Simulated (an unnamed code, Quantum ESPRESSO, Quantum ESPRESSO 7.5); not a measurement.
# Charging Ir(111), 4 layers, one monolayer of F on fcc sites

How does the Fermi level of Ir(111), 4 layers, one monolayer of F on fcc sites move as charge is added against a counter-electrode?

Program: Quantum ESPRESSO 7.5. Level of theory: plane-wave DFT, PBE, GBRV ultrasoft pseudopotentials (geometry by the unnamed code with PAW datasets; geometry under PBE). Results are calculated unless marked as measured.

**1. The starting structure**

The cell holds 5 atoms: 4 Ir and 1 F. Its edges and angles: a = 2.715 Å, b = 2.715 Å, c = 24.651 Å, α = 90.0°, β = 90.0°, γ = 60.0°. It derives from Ir. Vacuum lies along c.

This run has no spin polarisation, although Ir can carry a moment. A spin-polarised state was not tried and may lie lower.

**2. Geometry from the unnamed code**

The geometry comes first, from a plane-wave PAW code, so that the later runs on this slab share one structure.

input.yaml

```yaml
crystal:
  lattice:
    - [2.7152900398, 0.0, 0.0]
    - [1.3576450199, 2.3515101531, 0.0]
    - [0.0, 0.0, 24.6510751011]
  atoms:
    - { symbol: Ir, position: [0.0, 0.0, 0.3164162199] }
    - { symbol: Ir, position: [0.3333333333, 0.3333333333, 0.406352461] }
    - { symbol: Ir, position: [0.6666666667, 0.6666666667, 0.4962887021] }
    - { symbol: Ir, position: [0.0, 0.0, 0.5862249432] }
    - { symbol: F, position: [0.3333333333, 0.3333333333, 0.6352882269] }
kpoints:
  mp_grid: { grid: [12, 12, 1] }
hamiltonian:
  xc: pbe
scf:
  occupations: { method: fermi_dirac, width: 0.1 }
  convergence: { dr2_threshold: 1.0e-08 }
efield:
  axis: 3
  dipole_correction: true
  ramp_position: 0.97
  ramp_width: 0.04
relax:
  f_tol: 0.01
  constraints: [{ sites: [0, 1] }]
output:
  write_potential: true
  write_density: true
  volumetric_format: npy
```

Launch:

```
> dft run input.yaml --threads 4 --pin off --max-ram 8192MiB --backend cpu --events-out ev --progress --plain --runs-dir out
```

Numbers of over 12 decimals in the logs are rounded to 6 here.

The log of the run:

```text
Engine: dft, aarch64-unknown-linux-gnu
Pseudopotentials: kind: paw
Pseudopotential: Ir, paw, valence charge 17, recommended cutoff 420 eV (normal), Ir.paw
Pseudopotential: F, paw, valence charge 7, recommended cutoff 420 eV (normal), F.paw
Functional definition: PBE
  parameter kappa = 0.804
  parameter beta = 0.066725
  exchange = pbe_x(kappa = kappa, mu = beta*pi^2/3)
  correlation = pbe_c(beta = beta)
Crystal: 5 atoms, lattice volume = 157.398 Å³
Basis set: ecut = 420 eV, 3101 PW (Γ), exchange–correlation on 40×40×360 points (8 copies of the dense FFT grid, shifted against one another)
Bands: 45, of which v1, the nominal top of the filled ones, is band 38 counted from 1 (37 counted from 0)
Symmetry: 6 space group operations
Space group: P3m1 (ITA 156), of the structure as read, at distance tolerance 5.4e-5 Å
k-points: 19 of 144 (time reversal used)
Non-local potential: Ir, projectors of the file, l = 0: 3, l = 1: 2, l = 2: 2, l = 3: 1
Non-local potential: F, projectors of the file, l = 0: 2, l = 1: 2, l = 2: 1
PAW form: soft (Blöchl's): semilocal exchange-correlation on the pseudo side does not see the compensation charge
PAW one-centre angular grid: Ir, 590 points (default); XC on 64 Gauss nodes
PAW one-centre angular grid: F, 110 points (default); XC on 64 Gauss nodes
Initial density: superposition of atomic densities (neutral atoms: chi_scale 0, normalization atom), corrected by the library's trained network
Initial wavefunctions: pseudopotential atomic-orbital guess
Functional: x = pbe(κ = 0.804, μ = 0.219515), c = pbe(β = 0.066725)
SCF iter   1: F=—  HF=-48545.167560 eV  |F-HF|=—  |Δ(HF+E_count)|=         —  Δρ=3.76e-2  dr2=3.94e1  ethr=1.77e-3  p=0.143 e·Å  D=1.64e-1 V/Å  ΔV_dip=-4.05 eV  dr2_dipole=1.72e1  V_vac-E_F(+/−)=1.58/5.63 eV  ⟨swp⟩=7.9  Hψ=3895  notcnv=0  defer=2
efield: sawtooth ramp at fractional position 0.9700 (set: `efield.ramp_position`, or a place that a band, a saddle search or an elastic batch's reference lends), width 0.0400; the density the first Hamiltonian is built on has a dipole p = 0.143 e·Å; the dipole correction subtracts the counter field D = 1.64e-1 V/Å, which shifts the + side's vacuum level by -4.05 eV against the − side's; the planar-averaged density in the ramp window peaks in size at 5.4e-5 e/Å³
preconditioner: auto → LDOS  [metal: Δε(μ)=0.009 eV  Ē_g=8.356 eV  σ=0.100 eV  W_gap=0.02  n_scr=18 (ndim 8)  ℏωp=19.4 eV  f_vac=0.565  D(μ)=5.77/eV (n_scr^D=20)  β→1.0]
SCF iter   2: F=—  HF=-48544.771454 eV  |F-HF|=—  |Δ(HF+E_count)|=   3.96e-1  Δρ=9.45e-3  dr2=1.22e-1  ethr=1.77e-3  p=0.070 e·Å  D=8.04e-2 V/Å  ΔV_dip=-1.98 eV  dr2_dipole=1.25e-2  V_vac-E_F(+/−)=3.47/5.45 eV  ⟨swp⟩=2.8  Hψ=1115  notcnv=0  defer=5
SCF iter   3: F=—  HF=-48544.785156 eV  |F-HF|=—  |Δ(HF+E_count)|=   1.37e-2  Δρ=4.78e-3  dr2=5.84e-2  ethr=1.63e-4  p=0.068 e·Å  D=7.82e-2 V/Å  ΔV_dip=-1.93 eV  dr2_dipole=6.77e-3  V_vac-E_F(+/−)=3.61/5.54 eV  ⟨swp⟩=2.8  Hψ=1712  notcnv=0  defer=5
SCF iter   4: F=—  HF=-48544.772407 eV  |F-HF|=—  |Δ(HF+E_count)|=   1.27e-2  Δρ=1.90e-3  dr2=7.11e-3  ethr=7.79e-5  p=0.063 e·Å  D=7.25e-2 V/Å  ΔV_dip=-1.79 eV  dr2_dipole=5.32e-4  V_vac-E_F(+/−)=3.71/5.50 eV  ⟨swp⟩=3.2  Hψ=1790  notcnv=0  defer=5
SCF iter   5: F=—  HF=-48544.772263 eV  |F-HF|=—  |Δ(HF+E_count)|=   1.44e-4  Δρ=8.73e-4  dr2=2.76e-3  ethr=9.48e-6  p=0.061 e·Å  D=7.07e-2 V/Å  ΔV_dip=-1.74 eV  dr2_dipole=1.32e-5  V_vac-E_F(+/−)=3.76/5.51 eV  ⟨swp⟩=2.4  Hψ=1434  notcnv=0  defer=5
SCF iter   6: F=—  HF=-48544.772038 eV  |F-HF|=—  |Δ(HF+E_count)|=   2.25e-4  Δρ=4.81e-4  dr2=8.03e-4  ethr=3.68e-6  p=0.060 e·Å  D=6.92e-2 V/Å  ΔV_dip=-1.71 eV  dr2_dipole=4.69e-6  V_vac-E_F(+/−)=3.80/5.51 eV  ⟨swp⟩=2.1  Hψ=1291  notcnv=0  defer=5
SCF iter   7: F=—  HF=-48544.771965 eV  |F-HF|=—  |Δ(HF+E_count)|=   7.35e-5  Δρ=2.34e-4  dr2=2.34e-4  ethr=1.07e-6  p=0.059 e·Å  D=6.80e-2 V/Å  ΔV_dip=-1.68 eV  dr2_dipole=1.22e-7  V_vac-E_F(+/−)=3.83/5.51 eV  ⟨swp⟩=2.4  Hψ=1368  notcnv=0  defer=5
SCF iter   8: F=—  HF=-48544.771944 eV  |F-HF|=—  |Δ(HF+E_count)|=   2.10e-5  Δρ=6.39e-5  dr2=9.46e-6  ethr=3.12e-7  p=0.059 e·Å  D=6.77e-2 V/Å  ΔV_dip=-1.67 eV  dr2_dipole=7.47e-7  V_vac-E_F(+/−)=3.84/5.51 eV  ⟨swp⟩=2.8  Hψ=1371  notcnv=0  defer=5
SCF iter   9: F=—  HF=-48544.771971 eV  |F-HF|=—  |Δ(HF+E_count)|=   2.71e-5  Δρ=1.91e-5  dr2=1.19e-6  ethr=1.26e-8  p=0.059 e·Å  D=6.77e-2 V/Å  ΔV_dip=-1.67 eV  dr2_dipole=4.12e-9  V_vac-E_F(+/−)=3.84/5.51 eV  ⟨swp⟩=2.4  Hψ=1658  notcnv=0  defer=5
SCF iter  10: F=—  HF=-48544.771972 eV  |F-HF|=—  |Δ(HF+E_count)|=   9.01e-7  Δρ=6.43e-6  dr2=1.33e-7  ethr=1.59e-9  p=0.059 e·Å  D=6.77e-2 V/Å  ΔV_dip=-1.67 eV  dr2_dipole=1.62e-9  V_vac-E_F(+/−)=3.84/5.51 eV  ⟨swp⟩=2.2  Hψ=1261  notcnv=0  defer=5
SCF iter  11: F=—  HF=-48544.771972 eV  |F-HF|=—  |Δ(HF+E_count)|=   1.04e-8  Δρ=1.44e-6  dr2=1.18e-8  ethr=1.77e-10  p=0.059 e·Å  D=6.77e-2 V/Å  ΔV_dip=-1.67 eV  dr2_dipole=1.16e-9  V_vac-E_F(+/−)=3.84/5.51 eV  ⟨swp⟩=2.1  Hψ=1470  notcnv=0  defer=5
SCF iter  12: F=-48544.771972 eV  HF=-48544.771972 eV  |F-HF|=3.60e-8  |Δ(HF+E_count)|=   9.27e-8  Δρ=6.39e-7  dr2=2.39e-9  ethr=1.33e-11  p=0.059 e·Å  D=6.77e-2 V/Å  ΔV_dip=-1.67 eV  dr2_dipole=2.61e-10  V_vac-E_F(+/−)=3.84/5.51 eV  ⟨swp⟩=10.2  Hψ=6018  notcnv=0
SCF 1 converged in 12 iterations: F = -48544.771972 eV  dr2 = 2.39e-9
  greatest PAW one-centre occupation: 1.000 electrons in one spin orbital (limit 2), on the Ir atom at site 3 (counted from 0), in its partial waves of l = 1
relax step   1: F+E_penalty+E_count = -48544.77197180 eV  Δ(F+E_penalty+E_count) = +0.000e0 eV  max|allowed force component| = 8.379e0 eV/Å  Δτ_max = 0.0000 Å  (12 SCF iters, accepted)
Initial density: handed on by an earlier stage of this run
Initial wavefunctions: those handed on with the density
SCF iter   1: F=—  HF=-48546.639759 eV  |F-HF|=—  |Δ(HF+E_count)|=         —  Δρ=2.26e-2  dr2=8.89e0  ethr=3.10e-3  p=0.059 e·Å  D=6.77e-2 V/Å  ΔV_dip=-1.67 eV  dr2_dipole=4.00e0  V_vac-E_F(+/−)=4.00/5.67 eV  ⟨swp⟩=5.5  Hψ=2677  notcnv=0  defer=4
efield: sawtooth ramp at fractional position 0.9700 (set: `efield.ramp_position`, or a place that a band, a saddle search or an elastic batch's reference lends), width 0.0400; the density the first Hamiltonian is built on has a dipole p = 0.059 e·Å; the dipole correction subtracts the counter field D = 6.77e-2 V/Å, which shifts the + side's vacuum level by -1.67 eV against the − side's; the planar-averaged density in the ramp window peaks in size at 5.8e-6 e/Å³
[...]
SCF iter   8: F=—  HF=-48546.604518 eV  |F-HF|=—  |Δ(HF+E_count)|=   2.40e-5  Δρ=3.35e-5  dr2=3.59e-6  ethr=4.28e-8  p=-0.089 e·Å  D=-1.02e-1 V/Å  ΔV_dip=2.52 eV  dr2_dipole=3.48e-7  V_vac-E_F(+/−)=8.08/5.57 eV  ⟨swp⟩=2.1  Hψ=1290  notcnv=0  defer=4
SCF iter   9: F=—  HF=-48546.604513 eV  |F-HF|=—  |Δ(HF+E_count)|=   5.70e-6  Δρ=8.18e-6  dr2=1.74e-7  ethr=4.79e-9  p=-0.089 e·Å  D=-1.02e-1 V/Å  ΔV_dip=2.52 eV  dr2_dipole=3.13e-8  V_vac-E_F(+/−)=8.08/5.56 eV  ⟨swp⟩=2.4  Hψ=1365  notcnv=0  defer=4
SCF iter  10: F=-48546.604513 eV  HF=-48546.604513 eV  |F-HF|=4.63e-8  |Δ(HF+E_count)|=   3.49e-7  Δρ=1.46e-6  dr2=3.26e-9  ethr=1.33e-11  p=-0.089 e·Å  D=-1.02e-1 V/Å  ΔV_dip=2.52 eV  dr2_dipole=2.60e-10  V_vac-E_F(+/−)=8.08/5.56 eV  ⟨swp⟩=9.8  Hψ=7830  notcnv=0
SCF 3 converged in 10 iterations: F = -48546.604513 eV  dr2 = 3.26e-9
relax step   3: F+E_penalty+E_count = -48546.60451305 eV  Δ(F+E_penalty+E_count) = -2.976e-1 eV  max|allowed force component| = 2.837e-1 eV/Å  Δτ_max = 0.1945 Å  (10 SCF iters, accepted)
[...]
relax step   4: F+E_penalty+E_count = -48546.60064970 eV  Δ(F+E_penalty+E_count) = +3.863e-3 eV  max|allowed force component| = 2.760e-1 eV/Å  Δτ_max = 0.1052 Å  (10 SCF iters, rejected (line search))
SCF iter   1: F=—  HF=-48546.616250 eV  |F-HF|=—  |Δ(HF+E_count)|=         —  Δρ=6.10e-3  dr2=5.25e-2  ethr=6.36e-4  p=-0.087 e·Å  D=-1.01e-1 V/Å  ΔV_dip=2.48 eV  dr2_dipole=6.73e-3  V_vac-E_F(+/−)=8.06/5.58 eV  ⟨swp⟩=5.2  Hψ=2212  notcnv=0  defer=5
efield: sawtooth ramp at fractional position 0.9700 (set: `efield.ramp_position`, or a place that a band, a saddle search or an elastic batch's reference lends), width 0.0400; the density the first Hamiltonian is built on has a dipole p = -0.087 e·Å; the dipole correction subtracts the counter field D = -1.01e-1 V/Å, which shifts the + side's vacuum level by +2.48 eV against the − side's; the planar-averaged density in the ramp window peaks in size at 6.0e-6 e/Å³
preconditioner: auto → LDOS  [metal: Δε(μ)=0.046 eV  Ē_g=7.531 eV  σ=0.100 eV  W_gap=0.11  n_scr=18 (ndim 8)  ℏωp=19.4 eV  f_vac=0.549  D(μ)=4.82/eV (n_scr^D=18)  β→1.0]
SCF iter   2: F=—  HF=-48546.612084 eV  |F-HF|=—  |Δ(HF+E_count)|=   4.17e-3  Δρ=1.36e-3  dr2=1.37e-2  ethr=6.99e-5  p=-0.084 e·Å  D=-9.70e-2 V/Å  ΔV_dip=2.39 eV  dr2_dipole=1.59e-3  V_vac-E_F(+/−)=7.96/5.57 eV  ⟨swp⟩=2.1  Hψ=1410  notcnv=0  defer=5
SCF iter   3: F=—  HF=-48546.612189 eV  |F-HF|=—  |Δ(HF+E_count)|=   1.06e-4  Δρ=1.17e-3  dr2=4.21e-3  ethr=1.83e-5  p=-0.088 e·Å  D=-1.01e-1 V/Å  ΔV_dip=2.50 eV  dr2_dipole=1.00e-4  V_vac-E_F(+/−)=8.06/5.57 eV  ⟨swp⟩=2.0  Hψ=1252  notcnv=0  defer=5
SCF iter   4: F=—  HF=-48546.611486 eV  |F-HF|=—  |Δ(HF+E_count)|=   7.03e-4  Δρ=3.49e-4  dr2=7.95e-4  ethr=5.61e-6  p=-0.087 e·Å  D=-1.00e-1 V/Å  ΔV_dip=2.47 eV  dr2_dipole=4.96e-6  V_vac-E_F(+/−)=8.04/5.57 eV  ⟨swp⟩=2.9  Hψ=1583  notcnv=0  defer=5
SCF iter   5: F=—  HF=-48546.611437 eV  |F-HF|=—  |Δ(HF+E_count)|=   4.92e-5  Δρ=1.55e-4  dr2=8.52e-5  ethr=1.06e-6  p=-0.087 e·Å  D=-1.01e-1 V/Å  ΔV_dip=2.48 eV  dr2_dipole=2.08e-6  V_vac-E_F(+/−)=8.05/5.57 eV  ⟨swp⟩=2.3  Hψ=1279  notcnv=0  defer=5
SCF iter   6: F=—  HF=-48546.611467 eV  |F-HF|=—  |Δ(HF+E_count)|=   3.02e-5  Δρ=8.59e-5  dr2=1.79e-5  ethr=1.14e-7  p=-0.088 e·Å  D=-1.01e-1 V/Å  ΔV_dip=2.48 eV  dr2_dipole=1.42e-7  V_vac-E_F(+/−)=8.05/5.57 eV  ⟨swp⟩=2.0  Hψ=1263  notcnv=0  defer=5
SCF iter   7: F=—  HF=-48546.611475 eV  |F-HF|=—  |Δ(HF+E_count)|=   7.89e-6  Δρ=1.94e-5  dr2=1.46e-6  ethr=2.39e-8  p=-0.088 e·Å  D=-1.01e-1 V/Å  ΔV_dip=2.49 eV  dr2_dipole=1.85e-7  V_vac-E_F(+/−)=8.06/5.57 eV  ⟨swp⟩=3.1  Hψ=1616  notcnv=0  defer=5
SCF iter   8: F=—  HF=-48546.611469 eV  |F-HF|=—  |Δ(HF+E_count)|=   6.16e-6  Δρ=6.27e-6  dr2=1.44e-7  ethr=1.94e-9  p=-0.088 e·Å  D=-1.01e-1 V/Å  ΔV_dip=2.49 eV  dr2_dipole=4.57e-8  V_vac-E_F(+/−)=8.06/5.57 eV  ⟨swp⟩=2.3  Hψ=1357  notcnv=0  defer=5
SCF iter   9: F=—  HF=-48546.611469 eV  |F-HF|=—  |Δ(HF+E_count)|=   3.40e-7  Δρ=1.96e-6  dr2=1.44e-8  ethr=1.92e-10  p=-0.088 e·Å  D=-1.01e-1 V/Å  ΔV_dip=2.49 eV  dr2_dipole=2.93e-9  V_vac-E_F(+/−)=8.06/5.57 eV  ⟨swp⟩=2.2  Hψ=1339  notcnv=0  defer=5
SCF iter  10: F=-48546.611469 eV  HF=-48546.611469 eV  |F-HF|=1.66e-8  |Δ(HF+E_count)|=   5.91e-8  Δρ=6.72e-7  dr2=8.18e-10  ethr=1.33e-11  p=-0.088 e·Å  D=-1.01e-1 V/Å  ΔV_dip=2.49 eV  dr2_dipole=2.46e-10  V_vac-E_F(+/−)=8.06/5.57 eV  ⟨swp⟩=10.4  Hψ=6413  notcnv=0
SCF 5 converged in 10 iterations: F = -48546.611469 eV  dr2 = 8.18e-10
relax step   5: F+E_penalty+E_count = -48546.61146930 eV  Δ(F+E_penalty+E_count) = -6.956e-3 eV  max|allowed force component| = 9.702e-3 eV/Å  Δτ_max = 0.0438 Å  (10 SCF iters, accepted)
NSCF: frozen V_eff on 19 k-points
the band table was solved once a step of the walk had ended and its energy, with any forces and stress, was formed, with the checks that follow a solve (4211 applications of the Hamiltonian). They found nothing against the state; the energy, forces and stress were not computed again (output.eigenvalues in the input reference)
SCF converged after 10 iterations
Free energy (F): -48546.611469 eV
Harris-Foulkes:  -48546.611469 eV  (|F-HF|=1.66e-8)
Internal energy: -48546.453762 eV  (E = F + TS)
E sigma→0 (E₀):  -48546.532616 eV
Entropy (-TS):   -0.157707 eV (-31.541 meV/atom)
Fermi energy:    5.432481 eV
Dipole field:    D = -0.100892 V/Å  (p = -0.087760 e·Å, saw-weighted, corrected)
Work function:   Φ+ = 8.0568 eV   Φ− = 5.5697 eV
Levels:          The Fermi level and band energies are counted from a zero that moves with the ramp; work functions are not
--- Per-component energies (eV) ---
  E_band       = -1732.074676
  E_kinetic    = 2694.015988
  E_local      = -126220.007993  (includes V_loc(G=0)·N_el)
  E_nonlocal   = 365.119518
  E_hartree    = 61862.000313
  E_xc         = -1148.775145
  E_vxc        = -1298.737188  (∫ρ·V_xc dr)
  E_paw        = -37093.500069  (= ΣΔE_a)
  E_vpaw       = -992.733654  (= ΣTr[D̂ρ^β])
  E_aug_tail   = 0.002274  (compensation charges beyond the density's cutoff)
  E_efield     = 0.004427  (sawtooth field / dipole correction)
  E_vefield    = -3.735422  (∫n·V_field dr)
  E_ewald      = 50994.686925
  E_smearing   = -0.157707  (= −TS)
  E_closure    = -0.000000  (closes the sum)
  Σ components = -48546.611469   (vs F -48546.611469, Δ=0.00e0)
--- Forces (eV/Å), atoms counted from 1 ---
  atom   1  Ir     0.00000000    -0.00000000     0.12059026
  atom   2  Ir    -0.00000000    -0.00000000    -0.13404122
  atom   3  Ir     0.00000000    -0.00000000     0.00970186
  atom   4  Ir     0.00000000     0.00000000     0.00316630
  atom   5  F      0.00000000    -0.00000000     0.00060607
  max |Σ_I F_I| component: 2.33e-5 eV/Å
--- Band table (eV; the first three rows and the last of 19) ---
  k-point 0: bands = [... 34 lower, 3.0659, 4.0651, 4.0651, 4.5128, 4.5128, 5.1990, 5.4747, 5.4747, ... 3 higher]
  k-point 1: bands = [... 34 lower, 3.0322, 3.9429, 3.9942, 4.3090, 4.5347, 4.7161, 5.4939, 5.7946, ... 3 higher]
  k-point 2: bands = [... 34 lower, 3.3064, 3.4642, 3.8947, 4.0035, 4.5828, 4.8973, 5.5294, 6.2392, ... 3 higher]
  k-point 18: bands = [... 34 lower, 4.1585, 5.0749, 5.3784, 5.7531, 5.7839, 6.0178, 10.9973, 11.1545, ... 3 higher]
--- Relaxed structure (5 steps of the walk, 4 accepted, 0 SCFs on fresh bases) ---
  F+E_penalty+E_count = -48546.61146930 eV   max|allowed force component| = 9.702e-3 eV/Å
  atoms:
    - { symbol: Ir, position: [-1.4802973661453342e-17, -1.480297366145334e-17, 0.3164162199] }
    - { symbol: Ir, position: [0.333333, 0.333333, 0.406352461] }
    - { symbol: Ir, position: [0.666667, 0.666667, 0.497629] }
    - { symbol: Ir, position: [-1.7334742198889727e-17, -1.4802973661453336e-17, 0.584050] }
    - { symbol: F, position: [0.333333, 0.333333, 0.652703] }
```

The job ended after 23 s (4 threads of Arm Neoverse V1, shared host; peak memory 0.49 GiB).

Step by step:

| step | energy less that of the first step (eV) | largest force component (eV/Å) |
| --- | --- | --- |
| 1 | 0.0000 | 8.3789 |
| 2 | -1.5349 | 3.0861 |
| 3 | -1.8325 | 0.2837 |
| 4 | -1.8287 | 0.2760 |
| 5 | -1.8395 | 0.0097 |

Relaxation step 4 was tried and not accepted.

The atoms that moved most (Å):

| atom | dx | dy | dz | length |
| --- | --- | --- | --- | --- |
| F5 | 0.000 | 0.000 | 0.429 | 0.429 |
| Ir4 | 0.000 | 0.000 | -0.054 | 0.054 |
| Ir3 | 0.000 | 0.000 | 0.033 | 0.033 |

Final coordinates:

```xyz
5
Lattice="2.7153 0.0000 0.0000 1.3576 2.3515 0.0000 0.0000 0.0000 24.6511" Properties=species:S:1:pos:R:3
Ir    0.0000    0.0000    7.8000
Ir    1.3576    0.7838   10.0170
Ir    2.7153    1.5677   12.2671
Ir    0.0000    0.0000   14.3975
F     1.3576    0.7838   16.0898
```

The relaxation lowers the energy by 368 meV an atom. Held were the atoms numbered 1 and 2; the forces quoted are those on the free ones.

This step gave:

```
free energy                     : -48546.6115 eV
energy at zero smearing         : -48546.5326 eV
smearing term TS                : 0.1577 eV
Fermi energy                    : 5.432 eV
symmetry operations             : 6
work function of the upper face : 8.057 eV
work function of the lower face : 5.570 eV
dipole along the normal         : -0.08776 e·Å
```

(Part 1 of 6 ends here.)

[Logs are printed without paths, hosts, clocks, repeated set-up lines and the standing remarks that a program may print on its own settings, such as how far it seeks lower states.]

[Hosts, paths, dates, database ids (printed as entryN), source tags and the programs' standing remarks are cut or masked in the printed files.]

[Maps of the electrostatic potential energy from the unnamed code leave out the sawtooth potential of an applied field or a dipole correction, so their vacuum need not be flat; planar profiles and work functions include it.]
